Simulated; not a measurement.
## H on Mo(100): change of the work function

Aim: the work function of Mo(100) at several coverages of H (hollow site), and the dipole that each adsorbate carries.

Method: plane-wave DFT, PBE, built-in PAW.

**1. The starting structure**

The cell holds 4 atoms: 4 Mo. Its edges and angles: a = 3.150 Å, b = 3.150 Å, c = 22.725 Å, α = 90.0°, β = 90.0°, γ = 90.0°. Vacuum lies along c.

**2. The clean slab**

The bare slab comes first, as the zero from which every change is counted. The two lowest layers are held at bulk places and the upper ones relax. The dipole correction removes the false field that a one-sided slab makes across the periodic vacuum, so each face gets a flat vacuum level of its own.

input.yaml reads:

```yaml
crystal:
  lattice:
    - [3.15, 0.0, 0.0]
    - [0.0, 3.15, 0.0]
    - [0.0, 0.0, 22.725]
  atoms:
    - { symbol: Mo, position: [0.5, 0.5, 0.396039604] }
    - { symbol: Mo, position: [0.0, 0.0, 0.4653465347] }
    - { symbol: Mo, position: [0.5, 0.5, 0.5346534653] }
    - { symbol: Mo, position: [0.0, 0.0, 0.603960396] }
kpoints:
  mp_grid: { grid: [12, 12, 1] }
hamiltonian:
  xc: pbe
scf:
  occupations: { method: fermi_dirac, width: 0.1 }
  convergence: { dr2_threshold: 1.0e-08 }
efield:
  axis: 3
  dipole_correction: true
  ramp_position: 0.97
  ramp_width: 0.06
relax:
  f_tol: 0.02
  max_steps: 60
  constraints: [{ sites: [0, 1] }]
output:
  write_potential: true
  write_density: true
  volumetric_format: npy
```

Command:

```console
$ dft run input.yaml --threads 4 --pin off --max-ram 16384MiB --backend cpu --events-out ev --progress --plain --runs-dir out
```

Numbers of over 12 decimals in the logs are rounded to 6 here.

The program printed:

```text
Engine: dft, aarch64-unknown-linux-gnu
Pseudopotentials: kind: paw
Pseudopotential: Mo, paw, valence charge 14, recommended cutoff 420 eV (normal), Mo.paw
Functional definition: PBE
  parameter kappa = 0.804
  parameter beta = 0.066725
  exchange = pbe_x(kappa = kappa, mu = beta*pi^2/3)
  correlation = pbe_c(beta = beta)
Crystal: 4 atoms, lattice volume = 225.489 Å³
Basis set: ecut = 420 eV, 4451 PW (Γ), exchange–correlation on 48×48×320 points (8 copies of the dense FFT grid, shifted against one another)
Bands: 34, of which v1, the nominal top of the filled ones, is band 28 counted from 1 (27 counted from 0)
Symmetry: 8 space group operations
k-points: 28 of 144
Non-local potential: Mo, projectors of the file, l = 0: 3, l = 1: 2, l = 2: 2, l = 3: 1
PAW form: soft (Blöchl's): semilocal exchange-correlation on the pseudo side does not see the compensation charge
PAW one-centre angular grid: Mo, 590 points (default); XC on 64 Gauss nodes
Initial density: superposition of atomic densities (neutral atoms: chi_scale 0, normalization atom), corrected by the library's trained network
Initial wavefunctions: pseudopotential atomic-orbital guess
Functional: x = pbe(κ = 0.804, μ = 0.219515), c = pbe(β = 0.066725)
SCF iter   1: F=—  HF=-19819.857183 eV  |F-HF|=—  |Δ(HF+E_count)|=         —  Δρ=6.46e-3  dr2=1.68e-1  ethr=1.77e-3  p=0.000 e·Å  D=5.31e-14 V/Å  ΔV_dip=-0.00 eV  dr2_dipole=4.23e-8  V_vac-E_F(+/−)=4.13/4.13 eV  ⟨swp⟩=7.9  Hψ=4534  notcnv=0
efield: sawtooth ramp at fractional position 0.9700 (set: `efield.ramp_position`, or a place that a band, a saddle search or an elastic batch's reference lends), width 0.0600; the density the first Hamiltonian is built on has a dipole p = 0.000 e·Å; the dipole correction subtracts the counter field D = 5.31e-14 V/Å, which shifts the + side's vacuum level by -0.00 eV against the − side's; the planar-averaged density in the ramp window peaks in size at 6.3e-6 e/Å³
preconditioner: auto → LDOS  [metal: Δε(μ)=0.004 eV  Ē_g=3.404 eV  σ=0.100 eV  W_gap=0.01  n_scr=42 (ndim 8)  ℏωp=12.1 eV  f_vac=0.620  D(μ)=5.04/eV (n_scr^D=18)  β→1.0]
SCF iter   2: F=—  HF=-19819.835507 eV  |F-HF|=—  |Δ(HF+E_count)|=   2.17e-2  Δρ=3.81e-3  dr2=6.65e-2  ethr=2.99e-4  p=-0.000 e·Å  D=-4.00e-6 V/Å  ΔV_dip=0.00 eV  dr2_dipole=5.03e-8  V_vac-E_F(+/−)=3.88/3.88 eV  ⟨swp⟩=2.1  Hψ=1706  notcnv=0
SCF iter   3: F=—  HF=-19819.832402 eV  |F-HF|=—  |Δ(HF+E_count)|=   3.10e-3  Δρ=9.68e-4  dr2=4.70e-3  ethr=1.19e-4  p=0.000 e·Å  D=4.44e-7 V/Å  ΔV_dip=-0.00 eV  dr2_dipole=8.26e-9  V_vac-E_F(+/−)=3.92/3.92 eV  ⟨swp⟩=2.0  Hψ=1362  notcnv=0
SCF iter   4: F=—  HF=-19819.832390 eV  |F-HF|=—  |Δ(HF+E_count)|=   1.28e-5  Δρ=2.83e-4  dr2=4.47e-4  ethr=8.39e-6  p=0.000 e·Å  D=1.14e-6 V/Å  ΔV_dip=-0.00 eV  dr2_dipole=1.89e-12  V_vac-E_F(+/−)=3.88/3.88 eV  ⟨swp⟩=2.2  Hψ=1282  notcnv=0
SCF iter   5: F=—  HF=-19819.832356 eV  |F-HF|=—  |Δ(HF+E_count)|=   3.39e-5  Δρ=7.75e-5  dr2=1.80e-5  ethr=7.98e-7  p=0.000 e·Å  D=1.07e-6 V/Å  ΔV_dip=-0.00 eV  dr2_dipole=2.30e-11  V_vac-E_F(+/−)=3.87/3.87 eV  ⟨swp⟩=2.6  Hψ=1580  notcnv=0
SCF iter   6: F=—  HF=-19819.832363 eV  |F-HF|=—  |Δ(HF+E_count)|=   7.48e-6  Δρ=2.58e-5  dr2=3.87e-6  ethr=3.22e-8  p=0.000 e·Å  D=6.49e-7 V/Å  ΔV_dip=-0.00 eV  dr2_dipole=3.10e-11  V_vac-E_F(+/−)=3.87/3.87 eV  ⟨swp⟩=2.8  Hψ=1817  notcnv=0
SCF iter   7: F=—  HF=-19819.832426 eV  |F-HF|=—  |Δ(HF+E_count)|=   6.27e-5  Δρ=7.78e-6  dr2=1.65e-7  ethr=6.91e-9  p=0.000 e·Å  D=3.86e-7 V/Å  ΔV_dip=-0.00 eV  dr2_dipole=2.72e-12  V_vac-E_F(+/−)=3.87/3.87 eV  ⟨swp⟩=2.1  Hψ=1328  notcnv=0
SCF iter   8: F=—  HF=-19819.832426 eV  |F-HF|=—  |Δ(HF+E_count)|=   2.54e-7  Δρ=2.79e-6  dr2=1.63e-8  ethr=2.94e-10  p=0.000 e·Å  D=2.09e-7 V/Å  ΔV_dip=-0.00 eV  dr2_dipole=4.63e-13  V_vac-E_F(+/−)=3.87/3.87 eV  ⟨swp⟩=2.8  Hψ=1941  notcnv=0
SCF iter   9: F=-19819.832426 eV  HF=-19819.832426 eV  |F-HF|=1.78e-9  |Δ(HF+E_count)|=   7.14e-8  Δρ=7.77e-7  dr2=2.00e-9  ethr=1.79e-11  p=0.000 e·Å  D=7.87e-8 V/Å  ΔV_dip=-0.00 eV  dr2_dipole=1.30e-14  V_vac-E_F(+/−)=3.87/3.87 eV  ⟨swp⟩=10.3  Hψ=6762  notcnv=0
SCF 1 converged in 9 iterations: F = -19819.832426 eV  dr2 = 2.00e-9
  greatest PAW one-centre occupation: 0.998 electrons in one spin orbital (limit 2), on the Mo atom at site 3 (counted from 0), in its partial waves of l = 0
relax step   1: F+E_penalty+E_count = -19819.83242618 eV  Δ(F+E_penalty+E_count) = +0.000e0 eV  max|allowed force component| = 1.563e0 eV/Å  Δτ_max = 0.0000 Å  (9 SCF iters, accepted)
Initial density: handed on by an earlier stage of this run
Initial wavefunctions: those handed on with the density
iter 1 solved again at ethr=1.37e-3 eV; its pass at ethr=3.10e-3 eV (dr2=7.67e-1 eV) is discarded
SCF iter   1: F=—  HF=-19819.972387 eV  |F-HF|=—  |Δ(HF+E_count)|=         —  Δρ=1.17e-2  dr2=8.97e-1  ethr=1.37e-3  p=0.000 e·Å  D=2.00e-6 V/Å  ΔV_dip=-0.00 eV  dr2_dipole=1.48e-1  V_vac-E_F(+/−)=3.95/3.95 eV  ⟨swp⟩=1.7  Hψ=3994  notcnv=0
efield: sawtooth ramp at fractional position 0.9700 (set: `efield.ramp_position`, or a place that a band, a saddle search or an elastic batch's reference lends), width 0.0600; the density the first Hamiltonian is built on has a dipole p = 0.000 e·Å; the dipole correction subtracts the counter field D = 2.00e-6 V/Å, which shifts the + side's vacuum level by -0.00 eV against the − side's; the planar-averaged density in the ramp window peaks in size at 3.6e-6 e/Å³
preconditioner: auto → LDOS  [metal: Δε(μ)=0.032 eV  Ē_g=3.589 eV  σ=0.100 eV  W_gap=0.08  n_scr=42 (ndim 8)  ℏωp=12.1 eV  f_vac=0.627  D(μ)=4.75/eV (n_scr^D=14)  β→1.0]
SCF iter   2: F=—  HF=-19819.959709 eV  |F-HF|=—  |Δ(HF+E_count)|=   1.27e-2  Δρ=6.99e-3  dr2=2.69e-1  ethr=1.37e-3  p=0.002 e·Å  D=1.33e-3 V/Å  ΔV_dip=-0.03 eV  dr2_dipole=5.55e-5  V_vac-E_F(+/−)=3.83/3.86 eV  ⟨swp⟩=2.6  Hψ=1633  notcnv=0
SCF iter   3: F=—  HF=-19819.938875 eV  |F-HF|=—  |Δ(HF+E_count)|=   2.08e-2  Δρ=3.48e-3  dr2=6.96e-2  ethr=4.81e-4  p=-0.001 e·Å  D=-5.15e-4 V/Å  ΔV_dip=0.01 eV  dr2_dipole=7.95e-4  V_vac-E_F(+/−)=3.89/3.88 eV  ⟨swp⟩=2.3  Hψ=1716  notcnv=0
SCF iter   4: F=—  HF=-19819.932358 eV  |F-HF|=—  |Δ(HF+E_count)|=   6.52e-3  Δρ=5.12e-4  dr2=1.23e-3  ethr=1.24e-4  p=-0.001 e·Å  D=-4.45e-4 V/Å  ΔV_dip=0.01 eV  dr2_dipole=5.08e-6  V_vac-E_F(+/−)=3.88/3.87 eV  ⟨swp⟩=2.0  Hψ=1281  notcnv=0
SCF iter   5: F=—  HF=-19819.932189 eV  |F-HF|=—  |Δ(HF+E_count)|=   1.69e-4  Δρ=2.46e-4  dr2=3.81e-4  ethr=2.19e-6  p=-0.000 e·Å  D=-3.42e-4 V/Å  ΔV_dip=0.01 eV  dr2_dipole=1.77e-5  V_vac-E_F(+/−)=3.88/3.87 eV  ⟨swp⟩=2.1  Hψ=1355  notcnv=0
[...]
SCF iter   4: F=—  HF=-19819.995783 eV  |F-HF|=—  |Δ(HF+E_count)|=   8.35e-4  Δρ=1.70e-4  dr2=7.94e-5  ethr=1.71e-5  p=0.002 e·Å  D=1.50e-3 V/Å  ΔV_dip=-0.03 eV  dr2_dipole=3.57e-8  V_vac-E_F(+/−)=3.83/3.87 eV  ⟨swp⟩=2.1  Hψ=1234  notcnv=0
SCF iter   5: F=—  HF=-19819.995790 eV  |F-HF|=—  |Δ(HF+E_count)|=   7.81e-6  Δρ=6.33e-5  dr2=2.25e-5  ethr=1.42e-7  p=0.002 e·Å  D=1.35e-3 V/Å  ΔV_dip=-0.03 eV  dr2_dipole=2.56e-6  V_vac-E_F(+/−)=3.83/3.86 eV  ⟨swp⟩=2.6  Hψ=1573  notcnv=0
SCF iter   6: F=—  HF=-19819.995792 eV  |F-HF|=—  |Δ(HF+E_count)|=   1.58e-6  Δρ=2.10e-5  dr2=1.94e-6  ethr=4.01e-8  p=0.002 e·Å  D=1.32e-3 V/Å  ΔV_dip=-0.03 eV  dr2_dipole=1.27e-7  V_vac-E_F(+/−)=3.83/3.86 eV  ⟨swp⟩=2.1  Hψ=1228  notcnv=0
SCF iter   7: F=—  HF=-19819.995852 eV  |F-HF|=—  |Δ(HF+E_count)|=   6.03e-5  Δρ=5.32e-6  dr2=1.22e-7  ethr=3.46e-9  p=0.002 e·Å  D=1.32e-3 V/Å  ΔV_dip=-0.03 eV  dr2_dipole=4.36e-9  V_vac-E_F(+/−)=3.83/3.86 eV  ⟨swp⟩=2.4  Hψ=1589  notcnv=0
SCF iter   8: F=—  HF=-19819.995852 eV  |F-HF|=—  |Δ(HF+E_count)|=   1.00e-7  Δρ=1.60e-6  dr2=1.75e-8  ethr=2.18e-10  p=0.002 e·Å  D=1.31e-3 V/Å  ΔV_dip=-0.03 eV  dr2_dipole=3.63e-9  V_vac-E_F(+/−)=3.83/3.86 eV  ⟨swp⟩=2.8  Hψ=1764  notcnv=0
SCF iter   9: F=-19819.995852 eV  HF=-19819.995852 eV  |F-HF|=9.71e-10  |Δ(HF+E_count)|=   8.04e-9  Δρ=5.20e-7  dr2=1.68e-9  ethr=1.79e-11  p=0.002 e·Å  D=1.32e-3 V/Å  ΔV_dip=-0.03 eV  dr2_dipole=8.97e-13  V_vac-E_F(+/−)=3.83/3.86 eV  ⟨swp⟩=9.5  Hψ=6427  notcnv=0
SCF 3 converged in 9 iterations: F = -19819.995852 eV  dr2 = 1.68e-9
relax step   3: F+E_penalty+E_count = -19819.99585247 eV  Δ(F+E_penalty+E_count) = -6.360e-2 eV  max|allowed force component| = 3.074e-2 eV/Å  Δτ_max = 0.0603 Å  (9 SCF iters, accepted)
SCF iter   1: F=—  HF=-19819.996165 eV  |F-HF|=—  |Δ(HF+E_count)|=         —  Δρ=8.57e-4  dr2=8.98e-3  ethr=9.06e-5  p=0.002 e·Å  D=1.32e-3 V/Å  ΔV_dip=-0.03 eV  dr2_dipole=1.81e-3  V_vac-E_F(+/−)=3.83/3.86 eV  ⟨swp⟩=1.9  Hψ=1536  notcnv=0
efield: sawtooth ramp at fractional position 0.9700 (set: `efield.ramp_position`, or a place that a band, a saddle search or an elastic batch's reference lends), width 0.0600; the density the first Hamiltonian is built on has a dipole p = 0.002 e·Å; the dipole correction subtracts the counter field D = 1.32e-3 V/Å, which shifts the + side's vacuum level by -0.03 eV against the − side's; the planar-averaged density in the ramp window peaks in size at 1.1e-6 e/Å³
preconditioner: auto → LDOS  [metal: Δε(μ)=0.033 eV  Ē_g=3.506 eV  σ=0.100 eV  W_gap=0.08  n_scr=42 (ndim 8)  ℏωp=12.1 eV  f_vac=0.625  D(μ)=4.83/eV (n_scr^D=14)  β→1.0]
SCF iter   2: F=—  HF=-19819.996021 eV  |F-HF|=—  |Δ(HF+E_count)|=   1.44e-4  Δρ=5.39e-4  dr2=2.47e-3  ethr=1.60e-5  p=0.001 e·Å  D=1.04e-3 V/Å  ΔV_dip=-0.02 eV  dr2_dipole=2.34e-5  V_vac-E_F(+/−)=3.84/3.86 eV  ⟨swp⟩=1.2  Hψ=1182  notcnv=0
SCF iter   3: F=—  HF=-19819.995899 eV  |F-HF|=—  |Δ(HF+E_count)|=   1.22e-4  Δρ=2.39e-4  dr2=4.91e-4  ethr=4.40e-6  p=0.002 e·Å  D=1.20e-3 V/Å  ΔV_dip=-0.03 eV  dr2_dipole=2.95e-5  V_vac-E_F(+/−)=3.83/3.86 eV  ⟨swp⟩=2.0  Hψ=1265  notcnv=0
SCF iter   4: F=—  HF=-19819.995857 eV  |F-HF|=—  |Δ(HF+E_count)|=   4.24e-5  Δρ=3.09e-5  dr2=3.13e-6  ethr=8.78e-7  p=0.002 e·Å  D=1.22e-3 V/Å  ΔV_dip=-0.03 eV  dr2_dipole=6.45e-9  V_vac-E_F(+/−)=3.83/3.86 eV  ⟨swp⟩=2.3  Hψ=1244  notcnv=0
SCF iter   5: F=—  HF=-19819.995925 eV  |F-HF|=—  |Δ(HF+E_count)|=   6.88e-5  Δρ=1.41e-5  dr2=1.17e-6  ethr=5.58e-9  p=0.002 e·Å  D=1.24e-3 V/Å  ΔV_dip=-0.03 eV  dr2_dipole=4.04e-8  V_vac-E_F(+/−)=3.83/3.86 eV  ⟨swp⟩=3.4  Hψ=1792  notcnv=0
SCF iter   6: F=—  HF=-19819.995926 eV  |F-HF|=—  |Δ(HF+E_count)|=   2.80e-7  Δρ=5.13e-6  dr2=1.86e-7  ethr=2.09e-9  p=0.002 e·Å  D=1.28e-3 V/Å  ΔV_dip=-0.03 eV  dr2_dipole=5.71e-10  V_vac-E_F(+/−)=3.83/3.86 eV  ⟨swp⟩=2.1  Hψ=1172  notcnv=0
SCF iter   7: F=—  HF=-19819.995926 eV  |F-HF|=—  |Δ(HF+E_count)|=   5.30e-8  Δρ=1.57e-6  dr2=1.27e-8  ethr=3.32e-10  p=0.002 e·Å  D=1.30e-3 V/Å  ΔV_dip=-0.03 eV  dr2_dipole=2.23e-9  V_vac-E_F(+/−)=3.83/3.86 eV  ⟨swp⟩=2.1  Hψ=1377  notcnv=0
SCF iter   8: F=-19819.995926 eV  HF=-19819.995926 eV  |F-HF|=1.34e-9  |Δ(HF+E_count)|=   1.53e-8  Δρ=7.40e-7  dr2=3.55e-9  ethr=1.79e-11  p=0.002 e·Å  D=1.31e-3 V/Å  ΔV_dip=-0.03 eV  dr2_dipole=4.23e-10  V_vac-E_F(+/−)=3.83/3.86 eV  ⟨swp⟩=9.5  Hψ=6468  notcnv=0
SCF 4 converged in 8 iterations: F = -19819.995926 eV  dr2 = 3.55e-9
relax step   4: F+E_penalty+E_count = -19819.99592565 eV  Δ(F+E_penalty+E_count) = -7.318e-5 eV  max|allowed force component| = 1.546e-2 eV/Å  Δτ_max = 0.0082 Å  (8 SCF iters, accepted)
NSCF: frozen V_eff on 28 k-points
the band table was solved once a step of the walk had ended and its energy, with any forces and stress, was formed, with the checks that follow a solve (4367 applications of the Hamiltonian). They found nothing against the state; the energy, forces and stress were not computed again (output.eigenvalues in the input reference)
WARN: The output density's exchange-correlation potential varies sharply where the density is thin. Do not read a vacuum level from v_tot or v_xc, or from such a field of the output density. On a cell that repeats whose density bears no net charge and no dipole along the vacuum's axis use v_es (v_loc + v_h of the components); under efield.dipole_correction with no amplitude use v_es + v_field, which holds any externa [...]
SCF converged after 8 iterations
Free energy (F): -19819.995926 eV
Harris-Foulkes:  -19819.995926 eV  (|F-HF|=1.34e-9)
Internal energy: -19819.831584 eV  (E = F + TS)
E sigma→0 (E₀):  -19819.913755 eV
Entropy (-TS):   -0.164342 eV (-41.086 meV/atom)
Fermi energy:    3.091665 eV
Dipole field:    D = 0.001336 V/Å  (p = 0.001665 e·Å, saw-weighted, corrected)
Work function:   Φ+ = 3.8304 eV   Φ− = 3.8607 eV
Levels:          The Fermi level and band energies are counted from a zero that moves with the ramp; work functions are not
--- Per-component energies (eV) ---
  E_band       = -1200.370314
  E_kinetic    = 1757.431237
  E_local      = -61048.384503  (includes V_loc(G=0)·N_el)
  E_nonlocal   = 576.034451
  E_hartree    = 29500.156884
  E_xc         = -728.348904
  E_vxc        = -908.366798  (∫ρ·V_xc dr)
  E_paw        = -12806.173053  (= ΣΔE_a)
  E_vpaw       = -577.392229  (= ΣTr[D̂ρ^β])
  E_aug_tail   = 0.000173  (compensation charges beyond the density's cutoff)
  E_efield     = 0.000001  (sawtooth field / dipole correction)
  E_vefield    = 0.001109  (∫n·V_field dr)
  E_ewald      = 22929.452132
  E_smearing   = -0.164342  (= −TS)
  E_closure    = -0.000000  (closes the sum)
  Σ components = -19819.995926   (vs F -19819.995926, Δ=0.00e0)
--- Forces (eV/Å), atoms counted from 1 ---
  atom   1  Mo     0.00000000     0.00000000     1.65152032
  atom   2  Mo    -0.00000000    -0.00000000    -1.62582730
  atom   3  Mo    -0.00000000     0.00000000    -0.01546452
  atom   4  Mo    -0.00000000    -0.00000000    -0.01025982
  max |Σ_I F_I| component: 3.13e-5 eV/Å
--- Band table (eV; the first three rows and the last of 28) ---
  k-point 0: bands = [... 24 lower, 2.2590, 2.3854, 2.7744, 2.7744, 2.9609, 3.1738, 3.5683, 4.0581, ... 2 higher]
  k-point 1: bands = [... 24 lower, 2.1366, 2.5640, 2.6745, 2.8675, 3.0661, 3.2840, 3.3118, 4.2016, ... 2 higher]
  k-point 2: bands = [... 24 lower, 1.7856, 2.4339, 2.6427, 2.8755, 3.0846, 3.3152, 3.7837, 4.2707, ... 2 higher]
  k-point 27: bands = [... 24 lower, 2.0985, 2.0985, 4.6522, 4.7294, 4.7294, 4.7682, 5.2975, 5.5297, ... 2 higher]
--- Relaxed structure (4 steps of the walk, 4 accepted, 0 SCFs on fresh bases) ---
  F+E_penalty+E_count = -19819.99592565 eV   max|allowed force component| = 1.546e-2 eV/Å
  atoms:
    - { symbol: Mo, position: [0.500000, 0.500000, 0.396039604] }
    - { symbol: Mo, position: [0.0, 0.0, 0.4653465347] }
    - { symbol: Mo, position: [0.500000, 0.500000, 0.537601] }
    - { symbol: Mo, position: [-7.781659398498363e-18, 0, 0.598409] }
```

It took 20 s on 4 threads of Arm Neoverse V1, shared host; peak memory 0.57 GiB.

Step by step:

| step | energy less that of the first step (eV) | largest force component (eV/Å) |
| --- | --- | --- |
| 1 | 0.0000 | 1.5631 |
| 2 | -0.0998 | 1.2124 |
| 3 | -0.1634 | 0.0307 |
| 4 | -0.1635 | 0.0155 |

Forces are held to the 8 operations that the run works with; a distortion that breaks them can't arise in this run.

The atoms that moved most (Å):

```csv
atom,dx,dy,dz,length
Mo4,0.000,0.000,-0.126,0.126
Mo3,0.000,0.000,0.067,0.067
```

Final coordinates:

```cif
data_structure
_symmetry_space_group_name_H-M 'P 1'
_symmetry_Int_Tables_number 1
_cell_length_a 3.1500
_cell_length_b 3.1500
_cell_length_c 22.7250
_cell_angle_alpha 90.000
_cell_angle_beta 90.000
_cell_angle_gamma 90.000
_cell_volume 225.49
loop_
_atom_site_label
_atom_site_type_symbol
_atom_site_fract_x
_atom_site_fract_y
_atom_site_fract_z
_atom_site_occupancy
Mo1 Mo 0.50000 0.50000 0.39604 1
Mo2 Mo 0.00000 0.00000 0.46535 1
Mo3 Mo 0.50000 0.50000 0.53760 1
Mo4 Mo 0.00000 0.00000 0.59841 1
```

This step gave:

```yaml
energy_at_zero_smearing: -19819.9138 eV
work_function_upper_face: 3.830 eV
work_function_lower_face: 3.861 eV
dipole_along_the_normal: 0.001665 e·Å
step_between_the_vacuum_levels: -0.03036 eV
```

Running mean over 1.575 Å of the planar mean; the ramp of the sawtooth is left out. Electron's electrostatic potential energy less the Fermi level against z:

z (Å), electron's electrostatic potential energy less the Fermi level (eV) and a bar from the least value:
```
      3.0        3.9 ##############################
      3.5        3.9 ##############################
      4.0        3.9 ##############################
      4.5        3.9 ##############################
      5.0        3.9 ##############################
      5.5        3.8 ##############################
      6.0        3.8 ##############################
      6.5        3.6 ##############################
      7.0        3.1 #############################
      7.5        1.6 ##########################
      8.0       -2.5 ####################
      8.5       -8.1 ##########
      9.0      -11.4 #####
      9.5      -12.1 ####
     10.0      -12.3 ####
     10.5      -12.3 ###
     11.0      -12.1 ####
     11.5      -12.0 ####
     12.0      -12.7 ###
     12.5      -14.0 #
     13.0      -14.4 
     13.5      -12.9 ###
     14.0       -9.2 #########
     14.5       -3.6 ##################
     15.0        1.1 #########################
     15.5        3.0 #############################
     16.0        3.5 #############################
     16.5        3.7 ##############################
     17.0        3.8 ##############################
     17.5        3.8 ##############################
     18.0        3.8 ##############################
     18.5        3.8 ##############################
     19.0        3.8 ##############################
     19.5        3.8 ##############################
```

The relaxation took 4 steps and lowered the energy by 0.16 eV; the largest force on the free atoms ends at 0.015 eV/Å.

The work function of the upper face is 3.83 eV.

[end of part 1 of 4]

[Logs are printed without paths, hosts, clocks, repeated set-up lines and the standing remarks that a program may print on its own settings, such as how far it seeks lower states.]

[Hosts, paths, dates, database ids (printed as entryN), source tags and the programs' standing remarks are cut or masked in the printed files.]

[Maps of the electrostatic potential energy from the program leave out the sawtooth potential of an applied field or a dipole correction, so their vacuum need not be flat; planar profiles and work functions include it.]
